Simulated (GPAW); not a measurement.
# 1T-IrSe2 monolayer: work function by functional and basis, part 2 of 2

How far do functional and basis move the work function of 1T-IrSe2 monolayer?

GPAW 26.7.0; GPAW, PAW setups; layer in a repeated cell with vacuum, relaxation of atoms and in-plane cell (the session's first sound run).

So far, upper work function (eV): step 3 (plane waves, PBE) 5.38; step 5 (self-consistent run: xc = "LDA") 5.61; step 6 (OptPBE vdW: xc = "optPBE-vdW", GPAW, PAW setups, GPAW) 5.62; step 7 (self-consistent run: xc = "vdW-DF2", GPAW, PAW setups, GPAW) 5.77; step 8 (self-consistent run: xc = "revPBE") 5.29.

### Step 9. Real-space grid: mode = "fd"

A real-space grid is a second complete basis, so it checks the plane-wave result.

Contents of run.py:

```python
import json
import numpy as np
from ase import Atoms
from gpaw import GPAW

slab = Atoms(
    ['Se', 'Ir', 'Se'],
    positions=[
        [1.85591, 1.07151, 8.00000],
        [0.00000, 0.00000, 9.29964],
        [-0.00000, 2.14303, 10.59927]],
    cell=[[3.71183, -0.0, 0.0], [-1.85591, 3.21454, 0.0], [0.0, 0.0, 18.5993]],
    pbc=[True, True, False])

slab.calc = GPAW(mode='fd', h=0.18, xc='PBE', kpts={'size': (9, 9, 1), 'gamma': True},
                 occupations={'name': 'fermi-dirac', 'width': 0.05}, nbands='160%',
                 convergence={'density': 1e-05}, maxiter=200,
                 poissonsolver={'dipolelayer': 'xy'},
                 symmetry={'tolerance': 1e-3}, txt='slab.txt')
result = {}
energy = slab.get_potential_energy()
fermi = slab.calc.get_fermi_level()
v = slab.calc.get_electrostatic_potential().mean((0, 1)) - fermi
n = slab.calc.get_pseudo_density().mean((0, 1))
L = slab.cell[2, 2]
z = np.arange(len(v)) * L / len(v)
low, high = slab.positions[:, 2].min(), slab.positions[:, 2].max()
below, above = np.interp([low - 5.8, high + 5.8], z, v)
slopes = [np.interp(x, z, np.gradient(v, z)) for x in (low - 5.8, high + 5.8)]
eps = np.array([[slab.calc.get_eigenvalues(k, s) for k in range(len(slab.calc.get_ibz_k_points()))]
                for s in range(slab.calc.get_number_of_spins())]) - fermi
top, bottom = eps[eps < 0].max(), eps[eps > 0].min()
dipole = slab.get_dipole_moment()[2]
print(f'energy {energy:.4f} eV, Fermi level {fermi:.4f} eV, dipole {dipole:.5f} e A')
print(f'potential 5.8 A off the faces, from the Fermi level: lower {below:.4f} eV, upper {above:.4f} eV')
print(f'slope of the potential there: lower {slopes[0]:.5f}, upper {slopes[1]:.5f} eV/A')
print(f'nearest levels on the mesh: {top:.4f} and {bottom:.4f} eV')
print('magnetic moment', round(slab.get_magnetic_moment(), 3))
result.update(energy=energy, fermi=fermi, dipole=dipole, below=below, above=above, slopes=slopes, edges=[top, bottom],
              z=z.tolist(), v=v.tolist(), n=n.tolist(), positions=slab.positions.tolist(),
              forces=slab.get_forces(apply_constraint=False).tolist(), moments=slab.get_magnetic_moments().tolist())
json.dump(result, open('result.json', 'w'))
```

On the command line:

```console
$ OMP_NUM_THREADS=1 OPENBLAS_NUM_THREADS=1 python run.py
```

Wall time 62 s (1 thread of Intel Xeon Platinum 8375C at 2.90GHz (Ice Lake), shared host); peak memory 0.36 GiB.

Numbers from this step:

- dipole along the normal: -2.79e-4 e·Å
- levels nearest the Fermi level on the mesh: -0.05632, 0.02390 eV from the Fermi level
- upper work function: 5.377 eV
- lower work function: 5.372 eV

The upper face's work function is 5.377 eV, against 5.377 eV in the first plane-wave PBE run at this geometry.

### Step 10. Atomic orbitals: mode = "lcao"

Atom-centred orbitals end a few angstrom from the surface, which tests how much the density's tail matters.

run.py: that of step 9 with these lines changed.

```diff
@@ -14,4 +14,4 @@
 
-slab.calc = GPAW(mode='fd', h=0.18, xc='PBE', kpts={'size': (9, 9, 1), 'gamma': True},
-                 occupations={'name': 'fermi-dirac', 'width': 0.05}, nbands='160%',
+slab.calc = GPAW(mode='lcao', basis='dzp', h=0.18, xc='PBE', kpts={'size': (9, 9, 1), 'gamma': True},
+                 occupations={'name': 'fermi-dirac', 'width': 0.05}, nbands='120%',
                  convergence={'density': 1e-05}, maxiter=200,
```

It took 35 s on 1 thread; peak memory 0.23 GiB.

Numbers from this step:

```yaml
levels_nearest_the_fermi_level_on_the_mesh: -0.06926, 0.02763 eV from the Fermi level
upper_work_function: 5.225 eV
lower_work_function: 5.221 eV
```

Table of electrostatic potential energy of an electron (without an applied field's), less the Fermi level, planar mean by z:

| z (Å) | electrostatic potential energy of an electron (without an applied field's), less the Fermi level, planar mean (eV) |
| --- | --- |
| 0 | 5.22 |
| 1 | 5.22 |
| 2 | 5.22 |
| 3 | 5.22 |
| 4 | 5.22 |
| 5 | 5.22 |
| 6 | 5.15 |
| 7 | 3.08 |
| 8 | -15.6 |
| 9 | -12.4 |
| 10 | -8.01 |
| 11 | -6.46 |
| 12 | 4.63 |
| 13 | 5.21 |
| 14 | 5.23 |
| 15 | 5.23 |
| 16 | 5.23 |
| 17 | 5.23 |
| 18 | 5.23 |

The upper face's work function is 5.225 eV, against 5.377 eV in the first plane-wave PBE run at this geometry.

### Step 11. The ladder

Times are for 1 thread of Intel Xeon Platinum 8375C at 2.90GHz (Ice Lake), shared host. The series side by side:

| no. | run | upper work function (eV) | lower work function (eV) | time | memory (GiB) |
| --- | --- | --- | --- | --- | --- |
| 1 | pw | 5.377 | 5.372 | 18 s | 0.2 |
| 2 | RPBE | 5.294 | 5.290 | 19 s | 0.2 |
| 3 | LDA | 5.606 | 5.602 | 16 s | 0.19 |
| 4 | optPBE vdW | 5.620 | 5.615 | 27 s | 0.35 |
| 5 | vdW DF2 | 5.770 | 5.766 | 28 s | 0.35 |
| 6 | revPBE | 5.287 | 5.283 | 19 s | 0.2 |
| 7 | fd | 5.377 | 5.372 | 62 s | 0.36 |
| 8 | lcao | 5.225 | 5.221 | 35 s | 0.23 |

### Step 12. Side by side

Results and costs are gathered.

This step: comparison of work functions, dipole and cost (GPAW 26.7.0).

Ladder, by row:

| step | code | work function, upper (eV) | work function, lower (eV) | dipole (e Å) | wall time (s) | peak memory (GiB) | threads |
| --- | --- | --- | --- | --- | --- | --- | --- |
| pw | GPAW | 5.377 | 5.372 | -1.37e-4 | 17.6 | 0.2 | 1 |
| RPBE | GPAW | 5.294 | 5.29 | -1.37e-4 | 18.67 | 0.2 | 1 |
| LDA | GPAW | 5.606 | 5.602 | -1.35e-4 | 16.37 | 0.19 | 1 |
| optPBE-vdW | GPAW | 5.62 | 5.615 | -1.37e-4 | 26.96 | 0.35 | 1 |
| vdW-DF2 | GPAW | 5.77 | 5.766 | -1.37e-4 | 28.1 | 0.35 | 1 |
| revPBE | GPAW | 5.287 | 5.283 | -1.37e-4 | 18.65 | 0.2 | 1 |
| fd | GPAW | 5.377 | 5.372 | -2.79e-4 | 61.57 | 0.36 | 1 |
| lcao | GPAW | 5.225 | 5.221 | -2.79e-4 | 34.54 | 0.23 | 1 |

### Step 13. A changed run

One more run, with changed settings.

This step: GPAW, PAW setups; slab in vacuum (GPAW 26.7.0).

run.py: that of step 10 with these lines changed.

```diff
@@ -3,3 +3,3 @@
 from ase import Atoms
-from gpaw import GPAW
+from gpaw import GPAW, PW
 
@@ -14,5 +14,5 @@
 
-slab.calc = GPAW(mode='lcao', basis='dzp', h=0.18, xc='PBE', kpts={'size': (9, 9, 1), 'gamma': True},
-                 occupations={'name': 'fermi-dirac', 'width': 0.05}, nbands='120%',
-                 convergence={'density': 1e-05}, maxiter=200,
+slab.calc = GPAW(mode=PW(400), xc='PBE', kpts={'size': (9, 9, 1), 'gamma': True},
+                 occupations={'name': 'fermi-dirac', 'width': 0.05}, nbands='80%',
+                 convergence={'density': 1e-05}, maxiter=100,
                  poissonsolver={'dipolelayer': 'xy'},
```

The job ended after 0.73 s (1 thread; peak memory 0.11 GiB).

The input was rejected at the start.

The program's message: “ValueError: Too few bands! Electrons: 27.0, bands: 80%”

The change that led to it: nbands = "80 % of the filled bands".

### Step 14. Outcome

```yaml
work_function_both_faces: 5.38 eV
dipole_along_the_normal: -1.4e-4 e Å, near the numerical noise
```

**Reading.** With plane waves and PBE the work function is 5.38 eV on the upper face and 5.37 eV on the lower. Over the sound runs of the table the upper face's work function spans 5.225 (lcao) to 5.770 eV (vdW-DF2). Atomic orbitals miss the plane-wave value by -0.15 eV, since they describe the tail of the density in the vacuum poorly. The starting lattice was a guess from atomic radii; the relaxation moved it by 4 %. The cell holds an odd number of electrons, so without spin polarisation it must come out metallic and without a moment, whatever its true state. The layer's cell and atoms come from the relaxation; spin-orbit coupling and temperature are left out.

[Logs are printed without paths, hosts, clocks, repeated set-up lines and the standing remarks that a program may print on its own settings, such as how far it seeks lower states.]

[Hosts, paths, dates, database ids (printed as entryN), source tags and the programs' standing remarks are cut or masked in the printed files.]
